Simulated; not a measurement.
# Be2N (built on the sites of a database entry of Ba2N): converging a phonon calculation, part 2 of 3

Wanted: convergence of the phonons of Be2N (built on the sites of a database entry of Ba2N) against cost.

DFT PBEsol, scalar-relativistic, plane waves, PAW.

So far, highest frequency on the path or at a solved wavevector (cm⁻¹): step 3 (response at finite wavevector) 879; step 4 (k-mesh 18×18×18, q mesh 2×2×2) 830; step 5 (k-mesh 18×18×18, q mesh 3×3×3) 880. The relaxed cell has a = 2.648, c = 12.048 Å (conventional setting).

The structure was built from a prototype and need not be the compound's stable phase.

## (8) Another k mesh, k-mesh 14×14×14, q mesh 2×2×2

The k mesh is changed to 14×14×14 on a small fixed q mesh, to find the coarsest that serves.

Contents of input.yaml:

```yaml
crystal:
  lattice:
    - [1.3238019118, 0.7642973901, 4.0160918286]
    - [-1.3238019118, 0.7642973901, 4.0160918286]
    - [0.0, -1.5285947803, 4.0160918286]
  atoms:
    - { symbol: Be, position: [0.2672013696, 0.2672013696, 0.2672013696] }
    - { symbol: Be, position: [0.7327986304, 0.7327986304, 0.7327986304] }
    - { symbol: "N", position: [0.0, 0.0, 0.0] }
kpoints:
  mp_grid: { grid: [14, 14, 14] }
hamiltonian:
  xc: pbesol
scf:
  occupations: { method: methfessel_paxton, width: 0.15 }
output:
  eigenvalues: true
phonons:
  method: dfpt
  qmesh: [2, 2, 2]
  temperatures: { t_max: 1000, t_step: 50 }
  qpath:
    path:
      - [[0.0, 0.0, 0.0], [0.5, 0.5, 0.5], [0.80918839, 0.19081161, 0.5]]
      - [[0.5, -0.19081161, 0.19081161], [0.5, 0.0, 0.0], [0.0, 0.0, 0.0], [0.34540581, -0.34540581, 0.0]]
      - [[0.65459419, 0.0, 0.34540581], [0.5, 0.0, 0.5], [0.0, 0.0, 0.0]]
    npoints: 10
```

The run is started by

```bash
dft run input.yaml --threads 8 --pin off --max-ram 14336MiB --backend cpu --events-out ev --progress --plain --runs-dir out
```

Numbers of over 12 decimals in the logs are rounded to 6 here.

The program printed:

```text
[...]
Crystal: 3 atoms, lattice volume = 24.380 Å³
Basis set: ecut = 420 eV, 481 PW (Γ), exchange–correlation on 60×60×60 points (8 copies of the dense FFT grid, shifted against one another)
Bands: 9, of which v1, the nominal top of the filled ones, is band 5 counted from 1 (4 counted from 0)
Symmetry: 12 space group operations
k-points: 288 of 2744
[...]
--- Band table (eV; the first three rows and the last of 288) ---
[...]
ASR residual: 1.669e-4 → 0.000e0 eV/Å²; symmetrization residual: 4.155e-7 eV/Å²
  ASR residual per site (eV/Å²): 6.05e-5 6.05e-5 1.67e-4
  Γ frequencies (cm⁻¹): 0.00 0.00 0.00 526.36 526.36 566.06 718.78 718.78 779.46
--- Phonons (arbitrary-q DFPT): 4 irreducible q on the 2×2×2 mesh ---
[...]
interpolated dispersion: 73 rows × 9 modes
[...]
[key lines of the parts left out:]
SCF converged after 7 iterations
Free energy (F): -560.622198 eV
Fermi energy:    8.368000 eV
```

Run time: 41 s. Hardware: 8 threads of Intel Xeon Platinum 8488C (Sapphire Rapids), shared host; peak memory 1.1 GiB; 4.6 min of CPU time.

The highest optical mode at the zone centre (no LO-TO term) is 779.5 cm⁻¹, -0.9 cm⁻¹ against the base run.

## (9) Another k mesh, k-mesh 18×18×18, q mesh 2×2×2

The k mesh is changed to 18×18×18 on a small fixed q mesh, to find the coarsest that serves.

Changes to input.yaml since step 8:

```diff
@@ -10,3 +10,3 @@
 kpoints:
-  mp_grid: { grid: [14, 14, 14] }
+  mp_grid: { grid: [18, 18, 18] }
 hamiltonian:
```

The program printed:

```text
[...]
Crystal: 3 atoms, lattice volume = 24.380 Å³
Basis set: ecut = 420 eV, 481 PW (Γ), exchange–correlation on 60×60×60 points (8 copies of the dense FFT grid, shifted against one another)
Bands: 9, of which v1, the nominal top of the filled ones, is band 5 counted from 1 (4 counted from 0)
Symmetry: 12 space group operations
k-points: 580 of 5832
[...]
Fermi energy:    8.373308 eV
[...]
--- Band table (eV; the first three rows and the last of 580) ---
[...]
ASR residual: 1.728e-4 → 0.000e0 eV/Å²; symmetrization residual: 4.374e-7 eV/Å²
  ASR residual per site (eV/Å²): 6.03e-5 6.03e-5 1.73e-4
  Γ frequencies (cm⁻¹): 0.00 0.00 0.00 526.71 526.71 565.13 719.19 719.19 778.68
--- Phonons (arbitrary-q DFPT): 4 irreducible q on the 2×2×2 mesh ---
[...]
interpolated dispersion: 73 rows × 9 modes
[...]
[key lines of the parts left out:]
SCF converged after 7 iterations
Free energy (F): -560.623951 eV
```

Run time: 88 s. Hardware: 8 threads; peak memory 1.9 GiB; 9.8 min of CPU time.

Frequencies (cm⁻¹) solved at each irreducible wavevector; negative means imaginary. Frequencies by wavevector, by row:

```
q in reciprocal lattice units  star  mode 1  mode 2  mode 3  mode 4  mode 5  mode 6  mode 7  mode 8  mode 9
                        0 0 0     1       0       0       0   526.7   526.7   565.1   719.2   719.2   778.7
                     0 0 -0.5     3  -300.3   295.4   416.8     424   510.4     614   736.1   736.1   819.9
                  0 -0.5 -0.5     3  -279.3   369.1   388.3   403.5   452.6   575.4   639.4   736.8   830.2
               -0.5 -0.5 -0.5     1    31.2    31.2   184.5   368.3   521.5   521.5   720.5   720.5   767.4
```

The highest optical mode at the zone centre (no LO-TO term) is 778.7 cm⁻¹, -1.6 cm⁻¹ against the base run.

## (10) Another k mesh, k-mesh 28×28×28, q mesh 2×2×2

The k mesh is changed to 28×28×28 on a small fixed q mesh, to find the coarsest that serves.

Changes to input.yaml since step 9:

```diff
@@ -10,3 +10,3 @@
 kpoints:
-  mp_grid: { grid: [18, 18, 18] }
+  mp_grid: { grid: [28, 28, 28] }
 hamiltonian:
```

The program printed:

```text
[...]
Crystal: 3 atoms, lattice volume = 24.380 Å³
Basis set: ecut = 420 eV, 481 PW (Γ), exchange–correlation on 60×60×60 points (8 copies of the dense FFT grid, shifted against one another)
Bands: 9, of which v1, the nominal top of the filled ones, is band 5 counted from 1 (4 counted from 0)
Symmetry: 12 space group operations
k-points: 2045 of 21952
[...]
Fermi energy:    8.365788 eV
[...]
--- Band table (eV; the first three rows and the last of 2045) ---
[...]
ASR residual: 1.669e-4 → 0.000e0 eV/Å²; symmetrization residual: 6.595e-7 eV/Å²
  ASR residual per site (eV/Å²): 6.06e-5 6.06e-5 1.67e-4
  Γ frequencies (cm⁻¹): 0.00 0.00 0.00 526.74 526.74 565.02 719.40 719.40 781.76
--- Phonons (arbitrary-q DFPT): 4 irreducible q on the 2×2×2 mesh ---
[...]
interpolated dispersion: 73 rows × 9 modes
[...]
[key lines of the parts left out:]
SCF converged after 7 iterations
Free energy (F): -560.625110 eV
```

Wall time 5.1 min (8 threads); peak memory 6 GiB; 34 min of CPU time.

The highest optical mode at the zone centre (no LO-TO term) is 781.8 cm⁻¹, +1.4 cm⁻¹ against the base run.

## (11) Comparing the runs

Times are for 8 threads of Intel Xeon Platinum 8488C (Sapphire Rapids), shared host. The series side by side:

```
no.    k-mesh  lowest mode on the q mesh (acoustic modes at Γ apart) (cm⁻¹)  highest frequency on the path or at a solved wavevector (cm⁻¹)     time  memory (GiB)
  1  14×14×14                                                        -297.1                                                           829.4     41 s           1.1
  2  18×18×18                                                        -300.3                                                           830.2     88 s           1.9
  3  28×28×28                                                        -296.0                                                           830.7  5.1 min           6.0
```

The runs together. Phonon density of states against wavenumber; read off at these points; values in 1/cm⁻¹/cell:

```
wavenumber (cm⁻¹)  14×14×14  18×18×18  28×28×28
           -300.0   0.00911   0.00918   0.00954
           -250.0   0.00355   0.00368   0.00377
           -200.0   0.00205   0.00209   0.00213
           -150.0   0.00130   0.00131   0.00133
           -100.0    7.6e-4    7.3e-4    7.5e-4
            -50.0    3.8e-4    3.9e-4    3.9e-4
              0.0    3.0e-4    3.2e-4    3.0e-4
             50.0    6.8e-4    6.7e-4    6.6e-4
            100.0   0.00132   0.00130   0.00129
            150.0   0.00193   0.00191   0.00189
            200.0   0.00245   0.00242   0.00241
            250.0   0.00462   0.00508   0.00507
            300.0    0.0109    0.0110    0.0111
            350.0   0.00966   0.00988   0.00966
            385.0    0.0172    0.0180    0.0181
            400.0    0.0146    0.0125    0.0134
            450.0    0.0104    0.0106    0.0106
            500.0    0.0227    0.0225    0.0225
            515.0    0.0250    0.0247    0.0251
            550.0   0.00786   0.00879   0.00839
            600.0    0.0184    0.0178    0.0179
            615.0    0.0196    0.0183    0.0188
            650.0   0.00789   0.00777   0.00776
            700.0   0.00539   0.00529   0.00537
            735.0    0.0346    0.0345    0.0339
            750.0    0.0231    0.0232    0.0236
            800.0    0.0182    0.0181    0.0179
```

The runs together, line Be. Table of partial phonon density of states, Be by wavenumber; read off at these points; values in 1/cm⁻¹/cell:

```csv
wavenumber (cm⁻¹),14×14×14,18×18×18,28×28×28
-350.0,3.6e-4,-,-
-300.0,0.00347,0.00355,0.00364
-250.0,0.00150,0.00155,0.00159
-200.0,9.7e-4,9.5e-4,9.3e-4
-150.0,6.0e-4,6.3e-4,6.5e-4
-100.0,3.8e-4,3.7e-4,3.6e-4
-50.0,2.2e-4,2.4e-4,2.5e-4
0.0,5.9e-5,6.7e-5,5.9e-5
50.0,2.8e-4,2.6e-4,2.9e-4
100.0,7.0e-4,6.5e-4,6.7e-4
150.0,0.00105,0.00106,0.00105
200.0,0.00149,0.00155,0.00155
250.0,0.00368,0.00415,0.00410
300.0,0.00929,0.00938,0.00935
350.0,0.00814,0.00840,0.00817
390.9,0.0136,0.0128,0.0131
400.0,0.0119,0.0104,0.0111
450.0,0.00862,0.00881,0.00871
500.0,0.0187,0.0185,0.0185
550.0,0.00707,0.00802,0.00774
600.0,0.0146,0.0141,0.0143
612.6,0.0154,0.0147,0.0149
650.0,0.00784,0.00778,0.00777
700.0,0.00517,0.00510,0.00523
734.8,0.0126,0.0126,0.0125
750.0,0.0106,0.0106,0.0106
800.0,0.00264,0.00261,0.00264
850.0,9.3e-6,1.2e-5,1.6e-5
```

## (12) Another cutoff, cutoff 170 eV, k-mesh 18×18×18

The cutoff is set to 170 eV on a small fixed q mesh.

Changes to input.yaml since step 10:

```diff
@@ -10,3 +10,3 @@
 kpoints:
-  mp_grid: { grid: [28, 28, 28] }
+  mp_grid: { grid: [18, 18, 18] }
 hamiltonian:
@@ -27 +27,3 @@
     npoints: 10
+basis:
+  ecutwfc: 170
```

The program printed:

```text
Warning: basis.ecutwfc = 170 eV is below the records' recommended 420 eV, and the density's cutoff is lower with it unless basis.ecutrho_ratio is high enough to keep the records' density cutoff: compare with a run at a higher cutoff
[...]
Crystal: 3 atoms, lattice volume = 24.380 Å³
Basis set: ecut = 170 eV, 129 PW (Γ), exchange–correlation on 40×40×40 points (8 copies of the dense FFT grid, shifted against one another)
Bands: 9, of which v1, the nominal top of the filled ones, is band 5 counted from 1 (4 counted from 0)
Symmetry: 12 space group operations
k-points: 580 of 5832
[...]
SCF iter   1: F=—  HF=-554.734387 eV  |F-HF|=—  |Δ(HF+E_count)|=         —  Δρ=1.21e-1  dr2=2.33e0  ethr=1.77e-3  ⟨swp⟩=5.2  Hψ=34656  notcnv=0
[...]
SCF iter   8: F=-553.884141 eV  HF=-553.884141 eV  |F-HF|=1.14e-13  |Δ(HF+E_count)|=  7.84e-12  S|Δr|=    0.00e0  Δρ=2.01e-8  dr2=5.07e-14  ethr=1.00e-12  ⟨swp⟩=5.5  Hψ=17860  notcnv=0
SCF 1 converged in 8 iterations: F = -553.884141 eV  dr2 = 5.07e-14
[...]
SCF converged after 8 iterations
[...]
Free energy (F): -553.884141 eV
[...]
Internal energy: -553.883655 eV  (E = F + TS)
E sigma→0 (E₀):  -553.884020 eV
Entropy (-TS):   -0.000486 eV (-0.162 meV/atom)
Fermi energy:    8.591474 eV
[...]
--- Band table (eV; the first three rows and the last of 580) ---
[...]
ASR residual: 5.987e-4 → 0.000e0 eV/Å²; symmetrization residual: 3.169e-7 eV/Å²
  ASR residual per site (eV/Å²): 5.99e-4 5.99e-4 1.26e-4
  Γ frequencies (cm⁻¹): 0.00 0.00 0.00 532.24 561.61 561.61 762.01 762.01 782.00
--- Phonons (arbitrary-q DFPT): 4 irreducible q on the 2×2×2 mesh ---
[...]
interpolated dispersion: 73 rows × 9 modes
[...]
```

The job ended after 33 s (8 threads; peak memory 1.2 GiB; 3.6 min of CPU time).

The run finished; it serves as a test, and its numbers are not taken as the result.

## (13) Another cutoff, cutoff 230 eV, k-mesh 18×18×18

The cutoff is set to 230 eV on a small fixed q mesh.

Changes to input.yaml since step 12:

```diff
@@ -28,2 +28,2 @@
 basis:
-  ecutwfc: 170
+  ecutwfc: 230
```

The program printed:

```text
[...]
Crystal: 3 atoms, lattice volume = 24.380 Å³
Basis set: ecut = 230 eV, 195 PW (Γ), exchange–correlation on 48×48×48 points (8 copies of the dense FFT grid, shifted against one another)
Bands: 9, of which v1, the nominal top of the filled ones, is band 5 counted from 1 (4 counted from 0)
Symmetry: 12 space group operations
k-points: 580 of 5832
[...]
SCF iter   1: F=—  HF=-559.103040 eV  |F-HF|=—  |Δ(HF+E_count)|=         —  Δρ=4.92e-2  dr2=3.71e-1  ethr=1.77e-3  ⟨swp⟩=5.1  Hψ=36824  notcnv=0
[...]
SCF iter   7: F=-558.992179 eV  HF=-558.992179 eV  |F-HF|=5.68e-13  |Δ(HF+E_count)|=  3.22e-11  S|Δr|=    0.00e0  Δρ=6.25e-8  dr2=4.32e-13  ethr=1.00e-12  ⟨swp⟩=5.7  Hψ=18671  notcnv=0
SCF 1 converged in 7 iterations: F = -558.992179 eV  dr2 = 4.32e-13
[...]
SCF converged after 7 iterations
[...]
Free energy (F): -558.992179 eV
[...]
Internal energy: -558.991818 eV  (E = F + TS)
E sigma→0 (E₀):  -558.992089 eV
Entropy (-TS):   -0.000360 eV (-0.120 meV/atom)
Fermi energy:    8.415145 eV
[...]
--- Band table (eV; the first three rows and the last of 580) ---
[...]
ASR residual: 1.360e-5 → 0.000e0 eV/Å²; symmetrization residual: 2.780e-7 eV/Å²
  ASR residual per site (eV/Å²): 1.36e-5 1.36e-5 1.34e-5
  Γ frequencies (cm⁻¹): 0.00 0.00 0.00 567.87 567.87 602.92 788.52 794.70 794.70
--- Phonons (arbitrary-q DFPT): 4 irreducible q on the 2×2×2 mesh ---
[...]
interpolated dispersion: 73 rows × 9 modes
[...]
```

The job ended after 43 s (8 threads; peak memory 1.3 GiB).

The run finished; it serves as a test, and its numbers are not taken as the result.

## (14) Another cutoff, cutoff 290 eV, k-mesh 18×18×18

The cutoff is set to 290 eV on a small fixed q mesh.

Changes to input.yaml since step 13:

```diff
@@ -28,2 +28,2 @@
 basis:
-  ecutwfc: 230
+  ecutwfc: 290
```

The program printed:

```text
[...]
Crystal: 3 atoms, lattice volume = 24.380 Å³
Basis set: ecut = 290 eV, 269 PW (Γ), exchange–correlation on 48×48×48 points (8 copies of the dense FFT grid, shifted against one another)
Bands: 9, of which v1, the nominal top of the filled ones, is band 5 counted from 1 (4 counted from 0)
Symmetry: 12 space group operations
k-points: 580 of 5832
[...]
SCF iter   1: F=—  HF=-560.297204 eV  |F-HF|=—  |Δ(HF+E_count)|=         —  Δρ=2.30e-2  dr2=9.59e-2  ethr=1.77e-3  ⟨swp⟩=5.1  Hψ=37617  notcnv=0
[...]
SCF iter   7: F=-560.270803 eV  HF=-560.270803 eV  |F-HF|=7.96e-13  |Δ(HF+E_count)|=  9.89e-12  S|Δr|=    0.00e0  Δρ=7.79e-8  dr2=9.46e-13  ethr=1.00e-12  ⟨swp⟩=5.6  Hψ=18617  notcnv=0
SCF 1 converged in 7 iterations: F = -560.270803 eV  dr2 = 9.46e-13
[...]
SCF converged after 7 iterations
[...]
Free energy (F): -560.270803 eV
[...]
Internal energy: -560.270533 eV  (E = F + TS)
E sigma→0 (E₀):  -560.270736 eV
Entropy (-TS):   -0.000271 eV (-0.090 meV/atom)
Fermi energy:    8.377054 eV
[...]
--- Band table (eV; the first three rows and the last of 580) ---
[...]
ASR residual: 9.848e-5 → 0.000e0 eV/Å²; symmetrization residual: 3.352e-7 eV/Å²
  ASR residual per site (eV/Å²): 7.79e-5 7.79e-5 9.85e-5
  Γ frequencies (cm⁻¹): 0.00 0.00 0.00 531.48 531.48 572.32 726.92 726.92 781.83
--- Phonons (arbitrary-q DFPT): 4 irreducible q on the 2×2×2 mesh ---
[...]
interpolated dispersion: 73 rows × 9 modes
[...]
```

Elapsed: 48 s, on 8 threads; peak memory 1.5 GiB; 5.2 min of CPU time.

The run finished; it serves as a test, and its numbers are not taken as the result.

## (15) Another cutoff, cutoff 360 eV, k-mesh 18×18×18

The cutoff is set to 360 eV on a small fixed q mesh.

Changes to input.yaml since step 14:

```diff
@@ -28,2 +28,2 @@
 basis:
-  ecutwfc: 290
+  ecutwfc: 360
```

The program printed:

```text
[...]
Crystal: 3 atoms, lattice volume = 24.380 Å³
Basis set: ecut = 360 eV, 367 PW (Γ), exchange–correlation on 54×54×54 points (8 copies of the dense FFT grid, shifted against one another)
Bands: 9, of which v1, the nominal top of the filled ones, is band 5 counted from 1 (4 counted from 0)
Symmetry: 12 space group operations
k-points: 580 of 5832
[...]
Fermi energy:    8.373627 eV
[...]
--- Band table (eV; the first three rows and the last of 580) ---
[...]
ASR residual: 1.757e-4 → 0.000e0 eV/Å²; symmetrization residual: 6.025e-7 eV/Å²
  ASR residual per site (eV/Å²): 6.92e-7 6.92e-7 1.76e-4
  Γ frequencies (cm⁻¹): 0.00 0.00 0.00 525.53 525.53 563.94 717.17 717.17 778.59
--- Phonons (arbitrary-q DFPT): 4 irreducible q on the 2×2×2 mesh ---
[...]
interpolated dispersion: 73 rows × 9 modes
[...]
[key lines of the parts left out:]
SCF converged after 7 iterations
Free energy (F): -560.579028 eV
```

Elapsed: 69 s, on 8 threads; peak memory 1.7 GiB.

The highest optical mode at the zone centre (no LO-TO term) is 778.6 cm⁻¹, -1.7 cm⁻¹ against the base run.

## (16) Another cutoff, cutoff 550 eV, k-mesh 18×18×18

The cutoff is set to 550 eV on a small fixed q mesh.

Changes to input.yaml since step 15:

```diff
@@ -28,2 +28,2 @@
 basis:
-  ecutwfc: 360
+  ecutwfc: 550
```

The program printed:

```text
[...]
Crystal: 3 atoms, lattice volume = 24.380 Å³
Basis set: ecut = 550 eV, 711 PW (Γ), exchange–correlation on 72×72×72 points (8 copies of the dense FFT grid, shifted against one another)
Bands: 9, of which v1, the nominal top of the filled ones, is band 5 counted from 1 (4 counted from 0)
Symmetry: 12 space group operations
k-points: 580 of 5832
[...]
Fermi energy:    8.373441 eV
[...]
--- Band table (eV; the first three rows and the last of 580) ---
[...]
ASR residual: 1.985e-4 → 0.000e0 eV/Å²; symmetrization residual: 2.894e-7 eV/Å²
  ASR residual per site (eV/Å²): 1.01e-5 1.01e-5 1.99e-4
  Γ frequencies (cm⁻¹): 0.00 0.00 0.00 526.87 526.87 565.31 719.46 719.46 778.73
--- Phonons (arbitrary-q DFPT): 4 irreducible q on the 2×2×2 mesh ---
[...]
interpolated dispersion: 73 rows × 9 modes
[...]
[key lines of the parts left out:]
SCF converged after 7 iterations
Free energy (F): -560.628822 eV
```

It took 2.2 min on 8 threads; peak memory 2.5 GiB.

Frequencies (cm⁻¹) solved at each irreducible wavevector; negative means imaginary. Frequencies by wavevector, by row:

```
q in reciprocal lattice units  star  mode 1  mode 2  mode 3  mode 4  mode 5  mode 6  mode 7  mode 8  mode 9
                        0 0 0     1       0       0       0   526.9   526.9   565.3   719.5   719.5   778.7
                     0 0 -0.5     3  -300.1   295.6     417     424   510.5   614.1   736.2   736.4     820
                  0 -0.5 -0.5     3    -279   369.2   388.4   403.6   452.8   575.5   639.5   737.1   830.3
               -0.5 -0.5 -0.5     1    31.6    31.6   184.8   368.7   521.7   521.7   720.7   720.7   767.4
```

The highest optical mode at the zone centre (no LO-TO term) is 778.7 cm⁻¹, -1.6 cm⁻¹ against the base run.

[end of part 2 of 3]

[Logs are printed without paths, hosts, clocks, repeated set-up lines and the standing remarks that a program may print on its own settings, such as how far it seeks lower states.]

[Hosts, paths, dates, database ids (printed as entryN), source tags and the programs' standing remarks are cut or masked in the printed files.]
